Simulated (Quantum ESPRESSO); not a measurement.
Records of electronic-structure calculations.

```xyz
4
Lattice="-3.126 0.000 3.126 0.000 3.126 3.126 -3.126 3.126 0.000" Properties=species:S:1:pos:R:3 pbc="T T T" subject="LaBe3 (Fm-3m): zone-centre phonons" method="DFT LDA, scalar-relativistic, plane waves, GBRV ultrasoft pseudopotentials" program="Quantum ESPRESSO 7.5" settings_of_one_run="cutoff 45 Ry, 8×8×8 k-mesh, Marzari-Vanderbilt occupations, smearing width 0.02 Ry, response threshold 1.00e-18, q point (0, 0, 0)" notes="The structure was built from a prototype and need not be the compound’s stable phase. These are harmonic frequencies at zero temperature: anharmonic shifts and linewidths and thermal expansion are left out. Spin-orbit coupling is left out, which can matter for the heavy elements here. In a metal the frequencies hang on the k mesh and the smearing, most of all near Kohn anomalies. The runs are without spin polarisation, although the cell has an odd electron count or an open d or f shell, so a magnetic state was not tested." space_group_after_relaxation="Fm-3m" volume_per_atom="15.3 Å³" highest_optical_zone_centre_mode_no_lo_to_term="411.9 cm⁻¹" lowest_optical_zone_centre_mode="255.4 cm⁻¹" imaginary_optical_modes_at_the_zone_centre_no_q_mesh_in_this_session="none"
La    0.000    0.000    0.000
Be   -3.126    3.126    3.126
Be   -4.689    4.689    4.689
Be   -1.563    1.563    1.563
```

Wall times in the study that this comes from, which may hold more runs than are used here (LDA, LaBe3, 4 atoms), on shared hosts:

| program | run | k-mesh | cutoff | hardware | wall time |
| --- | --- | --- | --- | --- | --- |
| Quantum ESPRESSO's pw.x | SCF | 6×6×6 | 45 Ry | 4 MPI ranks of Arm Neoverse V1 | 6.2 s |
| Quantum ESPRESSO's pw.x | cell relaxation | 8×8×8 | 54 Ry | 4 MPI ranks of Arm Neoverse V1 | 75 s |
| Quantum ESPRESSO's pw.x | SCF | 8×8×8 | 45 Ry | 4 MPI ranks of Arm Neoverse V1 | 12 s |
| Quantum ESPRESSO's ph.x | phonons by linear response | 8×8×8 | 45 Ry | 4 MPI ranks of Arm Neoverse V1 | 4.9 min |
| Quantum ESPRESSO's dynmat.x | zone-centre modes, IR and Raman | 8×8×8 | 45 Ry | 1 thread of Arm Neoverse V1 | 0.45 s |
| Quantum ESPRESSO's dynmat.x | zone-centre modes, IR and Raman (altered settings) | 8×8×8 | 45 Ry | 1 thread of Arm Neoverse V1 | 0.45 s |

Each time is that of one step. Some steps read the files of earlier runs, which need not all be listed here.

[Host names and launcher messages were left out of these logs when they were recorded.]

[Logs are printed without paths, hosts, clocks, repeated set-up lines and the standing remarks that a program may print on its own settings, such as how far it seeks lower states.]

[Hosts, paths, dates, database ids (printed as entryN), source tags and the programs' standing remarks are cut or masked in the printed files.]
